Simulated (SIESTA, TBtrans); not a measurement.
# Green-function transport: 5 atomic layers of GaAs(001), As-terminated, between Au(100) leads (relaxed at zero bias, lead layers held), first of a series, part 2 of 2

How does the conductance change along a series of junctions, the first being 5 atomic layers of GaAs(001), As-terminated, between Au(100) leads (relaxed at zero bias, lead layers held)? The current runs along the third cell vector; the first and last atoms are layers of the leads.

SIESTA 5.4.2 and TBtrans 5.4.2; PBE, numerical atomic orbitals (DZP), PseudoDojo norm-conserving files converted to PSML; Green functions with half-infinite leads (the session's first sound run).

So far, conductance (G₀): step 5 (T(E) at 0 V, 31 atoms, case layers 5) 0.525. Also open channels of the lead: step 5 1.92.

### 6. Self-consistent junction, 0 V, 35 atoms, case layers 9

This step: PBE, numerical atomic orbitals (DZP), PseudoDojo norm-conserving files converted to PSML; periodic run of the junction (SIESTA 5.4.2).

System of this step: 9 atomic layers of GaAs(001), As-terminated, between Au(100) leads as built, then relaxed. The cell holds 35 atoms: 26 Au, 5 As and 4 Ga. Its edges and angles: a = 4.170 Å, b = 4.170 Å, c = 39.461 Å, α = 90.0°, β = 90.0°, γ = 90.0°. Regions: left electrode layer, 8 atoms (8 Au); scattering region, 19 atoms (10 Au, 5 As and 4 Ga); right electrode layer, 8 atoms (8 Au). The structure's axis is c.

Changed here: layers 9.

Contents of DEV.fdf:

```
SystemLabel DEV
NumberOfAtoms 35
NumberOfSpecies 3
%block ChemicalSpeciesLabel
  1 79 Au
  2 33 As
  3 31 Ga
%endblock ChemicalSpeciesLabel
LatticeConstant 1.0 Ang
%block LatticeVectors
  4.170000 0.000000 0.000000
  0.000000 4.170000 0.000000
  0.000000 0.000000 39.460954
%endblock LatticeVectors
AtomicCoordinatesFormat Ang
%block AtomicCoordinatesAndAtomicSpecies
  0.000000 0.000000 1.042500 1
  2.085000 2.085000 1.042500 1
  2.085000 0.000000 3.127500 1
  0.000000 2.085000 3.127500 1
  0.000000 0.000000 5.212500 1
  2.085000 2.085000 5.212500 1
  2.085000 0.000000 7.297500 1
  0.000000 2.085000 7.297500 1
  0.000000 -0.000000 9.319359 1
  2.085000 2.085000 9.303708 1
  2.085000 -0.000000 11.220775 1
  -0.000000 2.085000 11.551683 1
  -0.000000 0.000000 13.155107 2
  2.085000 -0.000000 14.565353 3
  2.085000 2.085000 15.925980 2
  -0.000000 2.085000 17.313645 3
  -0.000000 -0.000000 18.687834 2
  2.085000 -0.000000 20.061949 3
  2.085000 2.085000 21.449888 2
  0.000000 2.085000 22.810246 3
  0.000000 -0.000000 24.221053 2
  2.085000 0.000000 25.826756 1
  -0.000000 2.085000 26.158774 1
  -0.000000 -0.000000 28.072697 1
  2.085000 2.085000 28.089930 1
  2.085000 0.000000 30.125282 1
  0.000000 2.085000 30.132365 1
  0.000000 0.000000 32.163454 1
  2.085000 2.085000 32.163454 1
  2.085000 0.000000 34.248454 1
  0.000000 2.085000 34.248454 1
  0.000000 0.000000 36.333454 1
  2.085000 2.085000 36.333454 1
  2.085000 0.000000 38.418454 1
  0.000000 2.085000 38.418454 1
%endblock AtomicCoordinatesAndAtomicSpecies
XC.Functional GGA
XC.Authors PBE
PAO.BasisSize DZP
PAO.EnergyShift 0.01 Ry
PAO.SplitNorm 0.15
Mesh.Cutoff 300 Ry
ElectronicTemperature 300 K
Spin non-polarized
MaxSCFIterations 200
SCF.MustConverge true
SCF.DM.Tolerance 0.0001
SCF.H.Tolerance 0.001 eV
SCF.Mixer.Method Pulay
SCF.Mixer.Weight 0.05
SCF.Mixer.History 10
WriteMullikenPop 1
%block kgrid.MonkhorstPack
  6 0 0 0.0
  0 6 0 0.0
  0 0 2 0.0
%endblock kgrid.MonkhorstPack
%block TS.Elecs
  Left
  Right
%endblock TS.Elecs
%block TS.Elec.Left
  HS ELEC.TSHS
  DM-init bulk
  chemical-potential Left
  semi-inf-direction -A3
  electrode-position 1
  bulk true
  Eta 0.0001 eV
  Out-of-core true
  tbt.Out-of-core false
%endblock TS.Elec.Left
%block TS.Elec.Right
  HS ELEC.TSHS
  DM-init bulk
  chemical-potential Right
  semi-inf-direction +A3
  electrode-position end -1
  bulk true
  Eta 0.0001 eV
  Out-of-core true
  tbt.Out-of-core false
%endblock TS.Elec.Right
%block TS.ChemPots
  Left
  Right
%endblock TS.ChemPots
%block TS.ChemPot.Left
  mu V/2
  contour.eq
    begin
      C-Left
      T-Left
    end
%endblock TS.ChemPot.Left
%block TS.Contour.C-Left
  part circle
  from -130.0 eV + V/2 to -10 kT + V/2
  points 40
  method g-legendre
%endblock TS.Contour.C-Left
%block TS.Contour.T-Left
  part tail
  from prev to inf
  points 10
  method g-fermi
%endblock TS.Contour.T-Left
%block TS.ChemPot.Right
  mu -V/2
  contour.eq
    begin
      C-Right
      T-Right
    end
%endblock TS.ChemPot.Right
%block TS.Contour.C-Right
  part circle
  from -130.0 eV - V/2 to -10 kT - V/2
  points 40
  method g-legendre
%endblock TS.Contour.C-Right
%block TS.Contour.T-Right
  part tail
  from prev to inf
  points 10
  method g-fermi
%endblock TS.Contour.T-Right
TS.Elecs.Neglect.Principal true
TS.Contours.Eq.Pole 2.5 eV
%block TS.Contours.nEq
  neq
%endblock TS.Contours.nEq
%block TS.Contour.nEq.neq
  part line
  from -|V|/2 - 5 kT to |V|/2 + 5 kT
  delta 0.02 eV
  method mid-rule
%endblock TS.Contour.nEq.neq
Diag.ParallelOverK true
SaveElectrostaticPotential true
DM.UseSaveDM true
SolutionMethod diagon
TS.HS.Save true
```

Command:

```sh
OMP_NUM_THREADS=1 mpirun -n 4 siesta DEV.fdf > s1.scf0.out
```

Elapsed: 7.1 min, on 4 MPI ranks of Arm Neoverse V1, shared host; peak memory 1.5 GiB.

This step gave:

* free energy: -127564.4489 eV
* Fermi energy: -2.205 eV
* orbitals: 656
* lead step: -0.02745 eV

Counted from each run's Fermi level, the end layer's on-site energies lie 0.027 eV from those of the bulk electrode, a small step on average.

### 7. Transmission at zero bias, 35 atoms, case layers 9

This step: PBE, numerical atomic orbitals (DZP), PseudoDojo norm-conserving files converted to PSML; Hamiltonian of the periodic cell between leads' self-energies (TBtrans 5.4.2).

Contents of TBT.fdf:

```
TS.Voltage 0 eV
TBT.HS DEV.TSHS
%block TBT.k
  12 0 0 0.0
  0 12 0 0.0
  0 0 1 0.0
%endblock TBT.k
%block TBT.Contour.line
  from -1.02 eV to 1.02 eV
  delta 0.04 eV
  method mid-rule
%endblock TBT.Contour.line
TBT.T.Bulk true
TBT.DOS.Gf true
TBT.T.Eig 0
TBT.Elecs.Eta 0.0001 eV
%include DEV.fdf
```

Command:

```sh
OMP_NUM_THREADS=1 mpirun -n 4 tbtrans TBT.fdf > s1.tbt0.out
```

Wall time 6.3 min (4 MPI ranks); peak memory 0.23 GiB.

One spin. The transmission by energy, zero at the Fermi level:

energy (eV), transmission and a bar from the least value:
```
   -1.000      0.150 #############
   -0.920      0.152 #############
   -0.880      0.152 #############
   -0.800      0.141 ###########
   -0.720      0.117 #######
   -0.640      0.086 ###
   -0.600      0.076 #
   -0.520      0.070 
   -0.440      0.077 #
   -0.360      0.083 ##
   -0.320      0.085 ##
   -0.240      0.103 #####
   -0.160      0.115 #######
   -0.120      0.118 ########
   -0.040      0.130 #########
    0.000      0.143 ############
    0.040      0.151 #############
    0.120      0.137 ###########
    0.160      0.137 ###########
    0.240      0.175 #################
    0.320      0.166 ###############
    0.360      0.179 #################
    0.440      0.189 ###################
    0.520      0.183 ##################
    0.600      0.188 ###################
    0.640      0.192 ###################
    0.720      0.205 #####################
    0.800      0.218 #######################
    0.880      0.231 ##########################
    0.920      0.238 ###########################
    1.000      0.259 ##############################
```

The conductance is 0.140 G0, 0.27 times that of the case layers 5. Per area that is a resistance of 0.0160 Ω µm², or 14.9 fΩ m² once the contact resistance of the lead's 1.916 channels (thermal mean) is taken off.

### 8. T(E) at 0 V, 39 atoms, case layers 13

System of this step: 13 atomic layers of GaAs(001), As-terminated, between Au(100) leads as built, then relaxed. The cell holds 39 atoms: 26 Au, 7 As and 6 Ga. Its edges and angles: a = 4.170 Å, b = 4.170 Å, c = 45.078 Å, α = 90.0°, β = 90.0°, γ = 90.0°. Regions: left electrode layer, 8 atoms (8 Au); scattering region, 23 atoms (10 Au, 7 As and 6 Ga); right electrode layer, 8 atoms (8 Au). The structure's axis is c.

Changed here: layers 13. The self-consistent run for this step, of the same form as before, is left out; it ended after 28 cycles.

TBT.fdf is that of step 7.

Command:

```sh
OMP_NUM_THREADS=1 mpirun -n 4 tbtrans TBT.fdf > s2.tbt0.out
```

Wall time 6.4 min (4 MPI ranks); peak memory 0.24 GiB.

One spin. The transmission by energy, zero at the Fermi level:

| energy (eV) | transmission |
| --- | --- |
| -1.000 | 0.119 |
| -0.920 | 0.128 |
| -0.880 | 0.110 |
| -0.800 | 0.0568 |
| -0.720 | 0.0484 |
| -0.640 | 0.0267 |
| -0.600 | 0.0278 |
| -0.520 | 0.0294 |
| -0.440 | 0.0273 |
| -0.360 | 0.0299 |
| -0.320 | 0.0311 |
| -0.240 | 0.0460 |
| -0.160 | 0.0555 |
| -0.120 | 0.0471 |
| -0.080 | 0.0593 |
| -0.040 | 0.0392 |
| 0.000 | 0.0356 |
| 0.040 | 0.0458 |
| 0.120 | 0.0472 |
| 0.160 | 0.0522 |
| 0.240 | 0.0662 |
| 0.320 | 0.0773 |
| 0.360 | 0.0745 |
| 0.400 | 0.0998 |
| 0.440 | 0.0762 |
| 0.520 | 0.0769 |
| 0.600 | 0.0852 |
| 0.640 | 0.0924 |
| 0.720 | 0.113 |
| 0.800 | 0.132 |
| 0.880 | 0.153 |
| 0.920 | 0.165 |
| 1.000 | 0.197 |

The conductance is 0.0417 G0, 0.079 times that of the case layers 5. That is a thermal mean; T at the Fermi level itself gives 0.0356 G0, and T(E) is not smooth near it. Per area that is a resistance of 0.0538 Ω µm².

### 9. Transmission at zero bias, 43 atoms, case layers 17

System of this step: 17 atomic layers of GaAs(001), As-terminated, between Au(100) leads as built, then relaxed. The cell holds 43 atoms: 26 Au, 9 As and 8 Ga. Its edges and angles: a = 4.170 Å, b = 4.170 Å, c = 50.696 Å, α = 90.0°, β = 90.0°, γ = 90.0°. Regions: left electrode layer, 8 atoms (8 Au); scattering region, 27 atoms (10 Au, 9 As and 8 Ga); right electrode layer, 8 atoms (8 Au). The structure's axis is c.

Changed here: layers 17. The self-consistent run for this step, of the same form as before, is left out; it ended after 30 cycles.

TBT.fdf is that of step 8.

Command:

```sh
OMP_NUM_THREADS=1 mpirun -n 4 tbtrans TBT.fdf > s3.tbt0.out
```

Elapsed: 6.6 min, on 4 MPI ranks; peak memory 0.25 GiB.

One spin. Transmission against energy, zero at the Fermi level:

| energy (eV) | transmission |
| --- | --- |
| -1.000 | 0.138 |
| -0.920 | 0.114 |
| -0.880 | 0.105 |
| -0.800 | 0.0496 |
| -0.720 | 0.0353 |
| -0.640 | 0.0427 |
| -0.600 | 0.0128 |
| -0.520 | 0.00983 |
| -0.440 | 0.00891 |
| -0.360 | 0.0106 |
| -0.320 | 0.0123 |
| -0.240 | 0.0306 |
| -0.160 | 0.0194 |
| -0.120 | 0.0318 |
| -0.040 | 0.0141 |
| 0.000 | 0.0144 |
| 0.040 | 0.0157 |
| 0.120 | 0.0188 |
| 0.160 | 0.0221 |
| 0.240 | 0.0313 |
| 0.320 | 0.0352 |
| 0.360 | 0.0355 |
| 0.440 | 0.0388 |
| 0.520 | 0.0469 |
| 0.600 | 0.0654 |
| 0.640 | 0.0792 |
| 0.720 | 0.103 |
| 0.800 | 0.118 |
| 0.880 | 0.138 |
| 0.920 | 0.155 |
| 1.000 | 0.205 |

The conductance is 0.0152 G0, 0.029 times that of the case layers 5. A single transverse k-point gives 48 % of T at the Fermi level, so the value hangs on the mesh. Per area that is a resistance of 0.148 Ω µm².

### 10. Transmission at zero bias, 47 atoms, case layers 21

System of this step: 21 atomic layers of GaAs(001), As-terminated, between Au(100) leads as built, then relaxed. The cell holds 47 atoms: 26 Au, 11 As and 10 Ga. Cell: a = 4.170 Å, b = 4.170 Å, c = 56.313 Å, α = 90.0°, β = 90.0°, γ = 90.0°. Regions: left electrode layer, 8 atoms (8 Au); scattering region, 31 atoms (10 Au, 11 As and 10 Ga); right electrode layer, 8 atoms (8 Au). The structure's axis is c.

Changed here: layers 21. The self-consistent run for this step, of the same form as before, is left out; it ended after 30 cycles.

TBT.fdf, as its differences from that of step 9:

```diff
@@ -3,4 +3,4 @@
 %block TBT.k
-  12 0 0 0.0
-  0 12 0 0.0
+  8 0 0 0.0
+  0 8 0 0.0
   0 0 1 0.0
@@ -14,3 +14,3 @@
 TBT.DOS.Gf true
-TBT.T.Eig 0
+TBT.T.Eig 3
 TBT.Elecs.Eta 0.0001 eV
```

Command:

```sh
OMP_NUM_THREADS=1 mpirun -n 4 tbtrans TBT.fdf > s4.tbt0.out
```

The job ended after 3 min (4 MPI ranks; peak memory 0.26 GiB).

One spin. The transmission by energy, zero at the Fermi level:

```
energy (eV)  transmission
     -1.000        0.0893
     -0.920        0.0954
     -0.880        0.0584
     -0.800        0.0736
     -0.760        0.0823
     -0.720        0.0626
     -0.640        0.0375
     -0.600        0.0157
     -0.520        0.0109
     -0.440        0.0148
     -0.360        0.0160
     -0.320        0.0159
     -0.240        0.0163
     -0.160        0.0170
     -0.120        0.0172
     -0.040        0.0173
      0.000        0.0174
      0.040        0.0177
      0.120        0.0194
      0.160        0.0216
      0.240        0.0279
      0.320        0.0316
      0.360        0.0333
      0.440        0.0367
      0.520        0.0457
      0.600        0.0714
      0.640        0.0909
      0.720         0.131
      0.800         0.157
      0.880         0.183
      0.920         0.187
      1.000         0.220
```

The conductance is 0.0176 G0, 0.033 times that of the case layers 5. The largest eigenchannels at the Fermi level pass 0.017 and 6.1e-4 (means over the transverse mesh). The thermopower is negative, since T(E) rises through the Fermi level. A single transverse k-point gives 88 % of T at the Fermi level, so the value hangs on the mesh. Per area that is a resistance of 0.128 Ω µm².

### 11. The series together

The runs compared:

| case | conductance (G₀) |
| --- | --- |
| layers 5 | 0.5246 |
| layers 9 | 0.1399 |
| layers 13 | 0.04169 |
| layers 17 | 0.01518 |
| layers 21 | 0.01757 |

The runs together. Transmission against energy, zero at the Fermi level:

```csv
energy (eV),layers 5,layers 9,layers 13,layers 17,layers 21
-1.000,0.445,0.150,0.119,0.138,0.0893
-0.920,0.459,0.152,0.128,0.114,0.0954
-0.840,0.513,0.148,0.0733,0.0686,0.0397
-0.800,0.497,0.141,0.0568,0.0496,0.0736
-0.680,0.493,0.100,0.0350,0.0303,0.0698
-0.600,0.470,0.0761,0.0278,0.0128,0.0157
-0.520,0.430,0.0699,0.0294,0.00983,0.0109
-0.400,0.418,0.0816,0.0282,0.00960,0.0161
-0.280,0.457,0.0944,0.0360,0.0161,0.0160
-0.200,0.497,0.110,0.0548,0.0270,0.0166
-0.120,0.522,0.118,0.0471,0.0318,0.0172
0.000,0.523,0.143,0.0356,0.0144,0.0174
0.040,0.529,0.151,0.0458,0.0157,0.0177
0.120,0.514,0.137,0.0472,0.0188,0.0194
0.200,0.525,0.147,0.0603,0.0269,0.0249
0.280,0.511,0.162,0.0694,0.0337,0.0299
0.400,0.546,0.184,0.0998,0.0462,0.0348
0.520,0.541,0.183,0.0769,0.0469,0.0457
0.600,0.550,0.188,0.0852,0.0654,0.0714
0.680,0.559,0.197,0.103,0.0935,0.110
0.800,0.580,0.218,0.132,0.118,0.157
0.920,0.612,0.238,0.165,0.155,0.187
1.000,0.617,0.259,0.197,0.205,0.220
```

### 12. The series

This step: conductance over a series of junctions (SIESTA post-processed).

The members are gathered to read the trend.

Conductance against layers:

| layers | conductance (G0 = 2e²/h, a cell) |
| --- | --- |
| 5.00 | 0.525 |
| 9.00 | 0.140 |
| 13.00 | 0.0417 |
| 17.00 | 0.0152 |
| 21.00 | 0.0176 |

### 13. Results

| Property | Result |
| --- | --- |
| conductance, layers 5 | 0.525 G₀ |
| conductance, layers 21 | 0.0176 G₀ |
| largest force component left on a free atom in the relaxation shown, at its settings | 0.0817 eV/Å |

The conductance goes from 0.525 to 0.0176 G0 as the number of layers goes from 5 to 21, not monotonically: its largest value, 0.525 G0, lies at 5 and its least, 0.0152 G0, at 17. Members on another transverse mesh than the first are left out of the fit. Past the first member it decays as exp(−βx) with β = 0.278 per layer. By hand from the second and last members: ln(0.140 / 0.0152) / (17 − 9) = 0.278. In the case layers 5 the junction passes 27 % of what the lead's channels allow. In the case layers 13 T(E) doesn't run one way near the Fermi level; it lies from 0.036 to 0.059 within 0.08 eV. T(E) is not on one transverse mesh throughout (12×12 and 8×8), so differences between cases hold the meshes' errors too. The film is strained to the lead's lattice, with one termination and registry. Spin-orbit coupling is left out. Of the session's 24 records, 14 are not shown: repeated electrode runs and relaxations, cycles of the same form as earlier ones, some side tests of settings, or summaries that rest on unsound runs.

[Logs are printed without paths, hosts, clocks, repeated set-up lines and the standing remarks that a program may print on its own settings, such as how far it seeks lower states.]

[Hosts, paths, dates, database ids (printed as entryN), source tags and the programs' standing remarks are cut or masked in the printed files.]
